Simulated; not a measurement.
# Barriers and T(E) in Si/ZnS/Ca, part 2 of 2

Aim: where the metal's Fermi level sits in the semiconductor's gap in Si/ZnS/Ca, and what the stack passes. The semiconductor is Si diamond(111), undoped, with its far face capped by hydrogen, and the metal is Ca fcc(111), with ZnS wurtzite(0001) between them (whole bilayers). After relaxation the nearest pair at the metal is Ca–Zn at 3.13 Å, along the normal. The common net has a side of 3.868 Å, which strains the semiconductor by +0.0 %, the layer between by +0.5 % and the metal by -0.9 %, against typed lattice constants near PBE's. The first steps treat the bulk crystals alone.

PBE DFT, plane waves, PAW files (the session's first sound run).

So far. Step 4 (Relaxation): The largest force component on a free atom ends at 0.0075 eV/Å. At one or more of this run's solves the program warned of density in the dipole ramp over its bound, where dipole, forces and levels can be off. Step 5 (T(E) from the semiconductor into the metal, atomic …): The semiconductor's channels close between -0.60 and +0.05 eV. In the worse lead the potential repeats within 64 meV, which the program flags as too much for a lead, so the lead is short or a field runs through it.

### Step 6. T(E) from the semiconductor into the metal, atomic planes in the barrier 8, gap between the electrodes 15.87 Å

System of this step: Si/ZnS/Ca. The cell holds 30 atoms: 12 Si, 4 S, 4 Zn, 9 Ca and 1 H. Cell: a = 3.868 Å, b = 3.868 Å, c = 73.387 Å, α = 90.0°, β = 90.0°, γ = 120.0°. Regions: left electrode, 12 atoms (12 Si); barrier, 8 atoms (4 S and 4 Zn); right electrode, 9 atoms (9 Ca). Vacuum lies along c.

A thicker layer between them.

Contents of input.yaml:

```yaml
crystal:
  lattice:
    - [3.868, 0.0, 0.0]
    - [-1.934, 3.3497862618, 0.0]
    - [0.0, 0.0, 73.3872768174]
  atoms:
    - { symbol: Si, position: [0.0, 0.0, 0.1158238917] }
    - { symbol: Si, position: [0.33333333, 0.66666667, 0.1265820031] }
    - { symbol: Si, position: [0.33333333, 0.66666667, 0.1588563375] }
    - { symbol: Si, position: [0.66666667, 0.33333333, 0.1696144489] }
    - { symbol: Si, position: [0.66666667, 0.33333333, 0.2018887832] }
    - { symbol: Si, position: [0.0, 0.0, 0.2126468947] }
    - { symbol: Si, position: [0.0, 0.0, 0.244921229] }
    - { symbol: Si, position: [0.33333333, 0.66666667, 0.2556793405] }
[... 18 atom lines left out ...]
    - { symbol: Ca, position: [0.0, 0.0, 0.8176264679] }
    - { symbol: Ca, position: [0.33333333, 0.66666667, 0.8611210433] }
    - { symbol: Ca, position: [0.66666667, 0.33333333, 0.9046156186] }
    - { symbol: H, position: [0.0, 0.0, 0.0953843814] }
kpoints:
  mp_grid: { grid: [8, 8, 1] }
scf:
  occupations: { method: fermi_dirac, width: 0.1 }
  max_iter: 150
hamiltonian:
  xc: pbe
efield:
  axis: 3
  dipole_correction: true
output:
  transmission:
    kmesh: [12, 12]
    e_range: [-2.5, 2.5]
    de: 0.05
    leads: [[4, 6], [25, 26]]
  dos: { projected: true, e_range: [-6, 5], de: 0.05 }
  write_potential: true
  write_density: true
  volumetric_format: npy
```

Run with:

```sh
dft run input.yaml --threads 4 --pin off --max-ram 10240MiB --backend cpu --events-out ev --progress --plain --runs-dir out
```

Elapsed: 4.6 min, on 4 threads of Arm Neoverse V1, shared host; peak memory 3.3 GiB; 15 min of CPU time.

This step gave:

* free energy: -40886.3037 eV
* Fermi energy: 4.389 eV
* transmission at the Fermi level (a spin, zone mean): 8.73e-6
* channels of the lower lead: 0.04167
* potential step in the lower lead: 82.3 meV

One spin. Transmission, zone mean against energy, zero at the Fermi level:

energy (eV), transmission, zone mean and a bar:
```
   -2.400      0.006 #
   -2.200      0.003 #
   -2.000      0.012 ##
   -1.800      0.001 
   -1.600      0.001 
   -1.400      0.001 
   -1.200      0.001 
   -1.000      0.000 
   -0.800      0.000 
   -0.600      0.000 
   -0.400      0.000 
   -0.200      0.000 
    0.000      0.000 
    0.200      0.001 
    0.400      0.008 ##
    0.450      0.018 ###
    0.600      0.003 #
    0.800      0.004 #
    1.000      0.040 #######
    1.150      0.079 ###############
    1.200      0.075 ##############
    1.400      0.058 ###########
    1.600      0.106 ####################
    1.750      0.160 ##############################
    1.800      0.153 #############################
    2.000      0.116 ######################
    2.050      0.142 ###########################
    2.200      0.061 ###########
    2.400      0.028 #####
    2.450      0.044 ########
```

One spin. Open channels, zone mean against energy, zero at the Fermi level:

```tsv
energy (eV)	lower lead	upper lead
-2.50	1.55	0.382
-2.35	1.59	0.424
-2.25	1.42	0.424
-2.10	1.30	0.507
-1.95	1.34	0.590
-1.80	1.05	0.590
-1.70	0.938	0.590
-1.55	0.812	0.632
-1.40	0.646	0.757
-1.30	0.562	0.757
-1.15	0.312	0.840
-1.00	0.312	0.833
-0.90	0.146	0.812
-0.75	0.146	0.896
-0.60	0	0.854
-0.45	0	0.833
-0.35	0	0.833
-0.20	0	0.625
-0.05	0	1.03
0.00	0.0417	0.986
0.05	0.0417	0.903
0.20	0.125	0.778
0.35	0.292	0.903
0.45	0.333	1.07
0.60	0.583	1.26
0.75	0.75	1.05
0.90	0.861	1.09
1.00	1.03	1.22
1.15	1.36	1.32
1.30	1.49	1.15
1.40	1.82	1.07
1.55	1.94	1.07
1.70	2.15	0.944
1.80	2.15	0.903
1.95	2.38	0.819
2.10	1.95	0.653
2.25	1.78	0.632
2.35	1.87	0.576
2.50	1.91	0.882
```

Transmission over k1 and k2. At 0.0000 eV from the Fermi level.

Values in units of 1e-4, 12 rows by 12 columns:
```
0.0 2.1 0.0 0.0 0.0 0.0 2.1 0.0 0.0 0.0 0.0 0.0
0.0 0.0 0.0 0.0 0.0 0.0 0.0 0.0 0.0 0.0 0.0 0.0
0.0 0.0 0.0 0.0 0.0 0.0 0.0 0.0 0.0 0.0 0.0 0.0
0.0 0.0 0.0 0.0 0.0 0.0 0.0 0.0 0.0 0.0 0.0 0.0
0.0 0.0 0.0 0.0 0.0 0.0 0.0 0.0 0.0 0.0 0.0 0.0
0.0 2.1 0.0 0.0 0.0 0.0 0.0 0.0 0.0 0.0 0.0 2.1
0.0 0.0 0.0 0.0 0.0 0.0 0.0 0.0 0.0 0.0 0.0 0.0
0.0 0.0 0.0 0.0 0.0 0.0 0.0 0.0 0.0 0.0 0.0 0.0
0.0 0.0 0.0 0.0 0.0 0.0 0.0 0.0 0.0 0.0 0.0 0.0
0.0 0.0 0.0 0.0 0.0 0.0 0.0 0.0 0.0 0.0 0.0 0.0
0.0 0.0 0.0 0.0 0.0 0.0 2.1 0.0 0.0 0.0 0.0 2.1
0.0 0.0 0.0 0.0 0.0 0.0 0.0 0.0 0.0 0.0 0.0 0.0
```
Columns: k1 (b1) from -0.5 to 0.417; rows upwards: k2 (b2) from -0.5 to 0.417.

Projected DOS an atom over height of the atomic layer and energy from the Fermi level. Layers: H Si Si Si Si Si Si Si Si Si Si Si Si S Zn S Zn S Zn S Zn Ca Ca Ca Ca Ca Ca Ca Ca Ca; projections on atoms miss part of the total, and the computed bands can run out at the top of the range; a column is the mean of 2 neighbouring layers, the last of those left over.

Ten even steps from '_' (0.00 states/eV) to '@' (1.24 states/eV), each cell a mean:
```
..::::::::====::______________
__......::::++..______________
____....::::==______::......__
____________________..__......
__________....____..::--------
____________________--========
____________________--++++++++
....::....__________::==++====
..::::::....________::--------
..------::..______--::--------
::********==::__..--..------::
::**++++++==::..==##....::::..
::**==++++++--==****..::....::
--******++**--**@@@@......::..
--==++==++++==##%%++......__..
--==++++++++++%%##--..____..__
====--++++++****==::__________
++==--==----##++--::..________
....::....::##**::--..________
____......::**::::**::________
__........--@@::----..________
____........==::++--..________
```
Columns: height of the atomic layer (Å) from 7.75 to 64.8 (not evenly spaced); rows upwards: energy from the Fermi level (eV) from -6 to 1.2.

The semiconductor's channels close between -0.65 and +0.00 eV. In the worse lead the potential repeats within 82 meV, which the program flags as too much for a lead, so the lead is short or a field runs through it. At one or more of this run's solves the program warned of density in the dipole ramp over its bound, where dipole, forces and levels can be off.

### Step 7. The first cell with another functional

This step: LDA DFT, plane waves, PAW files; ballistic transmission by layer matching between semi-infinite leads.

System of this step: Si/ZnS/Ca. The cell holds 26 atoms: 12 Si, 2 S, 2 Zn, 9 Ca and 1 H. Its edges and angles: a = 3.868 Å, b = 3.868 Å, c = 67.017 Å, α = 90.0°, β = 90.0°, γ = 120.0°. Regions: left electrode, 12 atoms (12 Si); barrier, 4 atoms (2 S and 2 Zn); right electrode, 9 atoms (9 Ca). Vacuum lies along c.

The first cell is run again with another functional of like gap, which tests the alignment more than the gap.

Contents of input.yaml:

```yaml
crystal:
  lattice:
    - [3.868, 0.0, 0.0]
    - [-1.934, 3.3497862618, 0.0]
    - [0.0, 0.0, 67.0172672842]
  atoms:
    - { symbol: Si, position: [0.0, 0.0, 0.1268329842] }
    - { symbol: Si, position: [0.33333333, 0.66666667, 0.138613657] }
    - { symbol: Si, position: [0.33333333, 0.66666667, 0.1739556757] }
    - { symbol: Si, position: [0.66666667, 0.33333333, 0.1857363485] }
    - { symbol: Si, position: [0.66666667, 0.33333333, 0.2210783671] }
    - { symbol: Si, position: [0.0, 0.0, 0.23285904] }
    - { symbol: Si, position: [0.0, 0.0, 0.2682010586] }
    - { symbol: Si, position: [0.33333333, 0.66666667, 0.2799817315] }
[... 14 atom lines left out ...]
    - { symbol: Ca, position: [0.0, 0.0, 0.800291814] }
    - { symbol: Ca, position: [0.33333333, 0.66666667, 0.8479205606] }
    - { symbol: Ca, position: [0.66666667, 0.33333333, 0.8955493072] }
    - { symbol: H, position: [0.0, 0.0, 0.1044506928] }
kpoints:
  mp_grid: { grid: [8, 8, 1] }
scf:
  occupations: { method: fermi_dirac, width: 0.1 }
  max_iter: 150
hamiltonian:
  xc: lda
efield:
  axis: 3
  dipole_correction: true
output:
  transmission:
    kmesh: [12, 12]
    e_range: [-2.5, 2.5]
    de: 0.05
    leads: [[4, 6], [21, 22]]
  dos: { projected: true, e_range: [-6, 5], de: 0.05 }
  write_potential: true
  write_density: true
  volumetric_format: npy
```

It took 4.2 min on 4 threads; peak memory 2.7 GiB.

Numbers from this step:

```
free energy                                         : -31505.3838 eV
Fermi energy                                        : 3.858 eV
transmission at the Fermi level (a spin, zone mean) : 0
channels of the lower lead                          : 0
channels of the upper lead                          : 1.111
potential step in the lower lead                    : 63.2 meV
potential step in the upper lead                    : 5.9 meV
```

One spin. The transmission, zone mean by energy, zero at the Fermi level:

energy (eV), transmission, zone mean and a bar:
```
    -2.50      0.041 ###
    -2.35      0.038 ###
    -2.15      0.051 ####
    -2.00      0.030 ##
    -1.80      0.029 ##
    -1.65      0.029 ##
    -1.45      0.029 ##
    -1.30      0.023 ##
    -1.10      0.015 #
    -0.95      0.006 #
    -0.80      0.001 
    -0.60      0.000 
    -0.45      0.000 
    -0.25      0.000 
    -0.10      0.000 
     0.00      0.000 
     0.10      0.001 
     0.25      0.092 ########
     0.45      0.089 #######
     0.50      0.172 ##############
     0.60      0.065 #####
     0.75      0.094 ########
     0.80      0.072 ######
     0.95      0.136 ###########
     1.10      0.210 #################
     1.25      0.364 ##############################
     1.30      0.325 ###########################
     1.45      0.218 ##################
     1.60      0.218 ##################
     1.65      0.182 ###############
     1.70      0.220 ##################
     1.80      0.202 #################
     2.00      0.130 ###########
     2.15      0.063 #####
     2.35      0.034 ###
     2.50      0.014 #
```

One spin. The open channels, zone mean by energy, zero at the Fermi level:

```tsv
energy (eV)	lower lead	upper lead
-2.50	1.72	0.382
-2.35	1.55	0.424
-2.25	1.59	0.424
-2.10	1.51	0.507
-1.95	1.30	0.590
-1.80	1.34	0.590
-1.70	1.13	0.590
-1.55	0.854	0.632
-1.40	0.604	0.757
-1.30	0.646	0.757
-1.15	0.438	0.840
-1.00	0.312	0.854
-0.90	0.312	0.812
-0.75	0.146	0.854
-0.60	0.104	0.854
-0.45	0	0.833
-0.35	0	0.75
-0.20	0	0.625
-0.05	0	1.03
0.00	0	1.11
0.05	0.0417	0.903
0.20	0.125	0.778
0.35	0.292	0.986
0.45	0.333	1.07
0.60	0.5	1.26
0.75	0.75	1.05
0.90	0.861	1.09
1.00	0.986	1.30
1.15	1.36	1.11
1.30	1.40	1.07
1.40	1.65	1.07
1.55	1.99	0.944
1.70	2.19	0.903
1.80	2.15	0.944
1.95	2.28	0.694
2.10	1.99	0.590
2.25	1.83	0.701
2.35	1.83	0.799
2.50	1.79	0.938
```

Projected DOS an atom over height of the atomic layer and energy from the Fermi level. Layers: H Si Si Si Si Si Si Si Si Si Si Si Si S Zn S Zn Ca Ca Ca Ca Ca Ca Ca Ca Ca; projections on atoms miss part of the total, and the computed bands can run out at the top of the range; a column is the mean of 2 neighbouring layers, the last of those left over.

Values in states/eV, 22 rows by 13 columns, each cell a mean:
```
0.07 0.17 0.22 0.28 0.38 0.39 0.61 0.15 0.10 0.03 0.02 0.03 0.05
0.04 0.11 0.17 0.20 0.25 0.26 0.31 0.10 0.21 0.10 0.11 0.11 0.09
0.01 0.03 0.05 0.05 0.06 0.08 0.11 0.10 0.24 0.10 0.10 0.08 0.11
0.00 0.00 0.01 0.02 0.06 0.12 0.14 0.16 0.32 0.27 0.29 0.31 0.35
0.01 0.01 0.02 0.01 0.01 0.02 0.04 0.14 0.41 0.56 0.53 0.51 0.57
0.05 0.09 0.10 0.08 0.05 0.02 0.02 0.07 0.40 0.56 0.56 0.58 0.55
0.13 0.21 0.24 0.24 0.20 0.11 0.05 0.05 0.39 0.67 0.67 0.69 0.66
0.11 0.23 0.26 0.24 0.20 0.12 0.07 0.05 0.32 0.55 0.58 0.53 0.57
0.23 0.50 0.54 0.49 0.38 0.23 0.13 0.15 0.27 0.39 0.41 0.44 0.45
0.33 0.71 0.70 0.67 0.70 0.54 0.28 0.52 0.24 0.40 0.40 0.34 0.42
0.30 0.74 0.69 0.63 0.67 0.56 0.32 0.47 0.19 0.42 0.40 0.48 0.35
0.33 0.71 0.52 0.60 0.62 0.69 0.40 0.91 0.18 0.20 0.23 0.21 0.24
0.42 0.91 0.77 0.83 0.71 0.77 0.47 0.77 0.16 0.32 0.25 0.27 0.28
0.35 0.64 0.68 0.62 0.67 0.75 0.75 0.80 0.12 0.18 0.21 0.21 0.17
0.49 0.63 0.67 0.57 0.62 0.64 0.71 0.98 0.11 0.16 0.15 0.14 0.15
0.34 0.45 0.51 0.60 0.63 0.50 0.79 0.55 0.09 0.08 0.09 0.09 0.05
0.57 0.51 0.44 0.58 0.61 0.63 1.06 0.44 0.09 0.01 0.01 0.00 0.00
0.60 0.52 0.50 0.44 0.35 0.37 0.81 0.37 0.15 0.00 0.00 0.00 0.00
0.07 0.10 0.14 0.14 0.21 0.38 0.84 0.52 0.25 0.00 0.00 0.00 0.00
0.09 0.12 0.18 0.17 0.20 0.37 0.99 0.54 0.25 0.00 0.00 0.00 0.00
0.10 0.12 0.17 0.15 0.16 0.29 0.57 0.67 0.29 0.00 0.00 0.00 0.00
0.08 0.13 0.16 0.15 0.14 0.15 0.23 0.17 0.05 0.00 0.00 0.00 0.00
```
Columns: height of the atomic layer (Å) from 7.75 to 58.4 (not evenly spaced); rows upwards: energy from the Fermi level (eV) from -6 to 0.95.

The semiconductor's channels close between -0.50 and +0.05 eV. In the worse lead the potential repeats within 63 meV, which the program flags as too much for a lead, so the lead is short or a field runs through it. At one or more of this run's solves the program warned of density in the dipole ramp over its bound, where dipole, forces and levels can be off.

### Step 8. The same cell, other settings: hamiltonian.xc = "revpbe"

This step: PBE DFT, plane waves, PAW files; ballistic transmission by layer matching between semi-infinite leads; changed: hamiltonian.xc = "revpbe".

This run repeats an earlier one, its twin (the mis run, 4 atomic planes between the electrodes), with one setting changed (hamiltonian.xc; files written aside). It is meant to test how much rests on the functional. Where the input is shown as a difference, that is against the step before, not the twin.

input.yaml: that of step 7 with these lines changed.

```diff
@@ -38,3 +38,3 @@
 hamiltonian:
-  xc: lda
+  xc: revpbe
 efield:
```

It took 4.5 min on 4 threads; peak memory 2.7 GiB; 14 min of CPU time.

Numbers from this step:

* free energy: -32508.6212 eV
* Fermi energy: 4.182 eV
* channels of the upper lead: 0.9861
* potential step in the lower lead: 63.7 meV
* potential step in the upper lead: 6.7 meV

One spin. Table of transmission, zone mean by energy, zero at the Fermi level:

```tsv
energy (eV)	transmission, zone mean
-2.50	0.0321
-2.35	0.0327
-2.15	0.0287
-2.00	0.0247
-1.80	0.0247
-1.65	0.0258
-1.45	0.0211
-1.30	0.0195
-1.10	0.0106
-0.95	0.00437
-0.80	9.7e-4
-0.60	0
-0.45	0
-0.25	0
-0.10	0
0.00	0
0.10	3.1e-4
0.25	0.0874
0.45	0.111
0.55	0.210
0.60	0.105
0.80	0.0964
0.95	0.118
1.00	0.210
1.10	0.202
1.25	0.346
1.30	0.323
1.45	0.215
1.65	0.170
1.80	0.213
1.85	0.220
2.00	0.199
2.15	0.0656
2.35	0.0713
2.50	0.0229
```

One spin. Table of open channels, zone mean by energy, zero at the Fermi level:

```tsv
energy (eV)	lower lead	upper lead
-2.400	1.59	0.424
-2.200	1.55	0.424
-2.000	1.34	0.590
-1.800	1.02	0.590
-1.600	0.771	0.632
-1.400	0.646	0.757
-1.200	0.354	0.840
-1.000	0.312	0.840
-0.800	0.146	0.812
-0.600	0	0.896
-0.400	0	0.833
-0.200	0	0.632
0.000	0	0.986
0.200	0.125	0.778
0.400	0.333	0.986
0.600	0.5	1.19
0.800	0.75	1.05
1.000	0.986	1.36
1.200	1.36	1.19
1.400	1.74	1.07
1.600	2.03	1.07
1.800	2.15	0.903
2.000	2.24	0.819
2.200	1.74	0.694
2.400	1.95	0.660
```

Projected DOS an atom over height of the atomic layer and energy from the Fermi level. Layers: H Si Si Si Si Si Si Si Si Si Si Si Si S Zn S Zn Ca Ca Ca Ca Ca Ca Ca Ca Ca; projections on atoms miss part of the total, and the computed bands can run out at the top of the range; a column is the mean of 2 neighbouring layers, the last of those left over.

Ten even steps from '0' (0.00 states/eV) to '9' (1.08 states/eV), each cell a mean:
```
0112335100000
0112334110000
0011112021110
0000011121122
0000000134434
0000000034444
0000000036666
1222210035555
1333210023333
1444321223334
3877752623333
2655553511222
3756673712222
3777674711221
3554567911111
3566656700110
4445659400000
6544437310000
2221238420000
0011139620000
1111135420000
0111113210000
```
Columns: height of the atomic layer (Å) from 7.75 to 58.4 (not evenly spaced); rows upwards: energy from the Fermi level (eV) from -6 to 1.1.

The mean transmission between -2.50 and +2.50 eV is 0.0752 against 0.0761 in the twin: a change of -1 %. At one or more of this run's solves the program warned of density in the dipole ramp over its bound, where dipole, forces and levels can be off.

### Step 9. What came out

```
valence edge of the semiconductor lead against the Fermi level, 4 planes    : -0.60 eV
conduction edge of the semiconductor lead against the Fermi level, 4 planes : +0.05 eV
valence edge of the semiconductor lead against the Fermi level, 8 planes    : -0.65 eV
conduction edge of the semiconductor lead against the Fermi level, 8 planes : +0.00 eV
valence edge of the semiconductor lead against the Fermi level, LDA         : -0.50 eV
conduction edge of the semiconductor lead against the Fermi level, LDA      : +0.05 eV
```

What this shows: The metal's Fermi level lies in the gap of the semiconductor, 0.05 eV under the first conduction channel and 0.60 eV over the last valence one, as read in the lead, away from the contact; bands can bend on the way there. The edges are read from the typed mesh and energy grid, to 0.05 eV at best; the semiconductor's potential still steps by 64 meV a period, so they depend on where the lead is cut. Adding 4 atomic planes to the layer under the metal moves the conduction edge by -0.05 eV, about one grid step or less. LDA moves the edges to -0.50 and +0.05 eV, 0.55 eV apart on the grid against 0.65 eV. The semiconductor is undoped and only a few nanometres thick, with its far face capped by hydrogen. A semilocal functional narrows gaps, and the two barriers add up to the gap, so their sum is too small. No spin-orbit coupling, phonons, disorder or image charges enter; the interfaces are ordered, one cell wide and lattice-matched by strain. Semilocal gaps are too small, which can bring a band edge of the barrier nearer to the Fermi level than it is.

[Logs are printed without paths, hosts, clocks, repeated set-up lines and the standing remarks that a program may print on its own settings, such as how far it seeks lower states.]

[Hosts, paths, dates, database ids (printed as entryN), source tags and the programs' standing remarks are cut or masked in the printed files.]
